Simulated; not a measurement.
# NaF in CaO: predicting the transmission of holes through a thicker layer

Set-up. Plane waves with PAW datasets, PBE. A layer of NaF (rock salt 001) is set into CaO (rock salt 001), which serves as both leads, on a net of side 3.323 Å (strains of −2.7 % for the lead and 0.0 % for the layer, against typed lattice constants near PBE's), with spacings from relaxations of each crystal; the joins are as laid, not relaxed. T is the transmission of one spin for holes 0.15 eV into the lead's valence band (from the first grid energy with a channel), at the zone centre across the current, summed over the channels open there; d is the cell's length less the lead's stretch. The valence offset, layer less lead, is −3.38 eV between the band edges, whatever their valley.

What is known so far:

| stack (planes) | d (Å) | T |
| --- | --- | --- |
| CaO 8 / NaF 2 | 4.75 | 7.61e−3 |
| CaO 8 / NaF 3 | 7.10 | 6.68e−4 |
| CaO 8 / NaF 5 | 11.80 | 5.21e−6 |

**Question.** A further stack, CaO 8 / NaF 7, has d = 16.50 Å. Fit T ∝ exp(−βd) to the rows shown and predict its T.

**Worked fit.** Take y = ln T: −4.88, −7.31 and −12.16. The means are d = 7.88 Å and y = −8.12; Σ(Δd Δy) = −26.63 and Σ(Δd)² = 25.77, so the slope is −1.033 Å⁻¹ (β = 1.033 Å⁻¹). At d = 16.50 Å, y = −8.12 − 1.033 × 8.62 = −17.02, or T = 4.05e−8.

Check: The run gave T = 4.07e−8. The prediction is 0.995 times that, a miss under 10 %.

Caveats: The energy is tied to a grid of 0.09 eV, and to each cell's own Fermi level, so its depth in the band drifts by up to a step between stacks, which bends ln T. Semilocal functionals make gaps too small, often by an eV or more, which enters masses, offsets and β. No spin-orbit coupling. Series are chosen for lead steps under 40 meV (30 for wells), a barrier that blocks and a steady trend in the rows shown; the data set holds 236 series of this kind, and not all pass.

Wall times in the study that this comes from, which may hold more runs than are used here (PBE), all on 4 threads of Intel Xeon 6975P-C (Granite Rapids), shared host:

| run | formula | atoms | k-mesh | cutoff | runs | wall time |
| --- | --- | --- | --- | --- | --- | --- |
| cell relaxation | NaF | 4 | 8×8×6 | 420 eV | 1 | 1.3 s |
| SCF and bands | NaF | 4 | 8×8×6 | 420 eV | 1 | 1.3 s |
| cell relaxation | CaO | 4 | 8×8×6 | 420 eV | 1 | 2.5 s |
| SCF and bands | CaO | 4 | 8×8×6 | 420 eV | 1 | 1.9 s |
| SCF and transmission | NaCa4O4F | 20 | 8×8×1 | 420 eV | 1 | 11 s |
| SCF and transmission | Na3Ca8O8F3 | 22 | 8×8×1 | 420 eV | 1 | 16 s |
| SCF and transmission | Na5Ca8O8F5 | 26 | 8×8×1 | 420 eV | 1 | 21 s |
| SCF, transmission and DOS | Na7Ca8O8F7 | 30 | 8×8×1 | 420 eV | 2 | 28 to 30 s each |
| align-bands (post-processing) | Na7Ca8O8F7 | 30 | – | – | 1 | 0.08 s |
| relaxation of atoms | Na7Ca8O8F7 | 30 | 8×8×1 | 420 eV | 1 | 36 s |
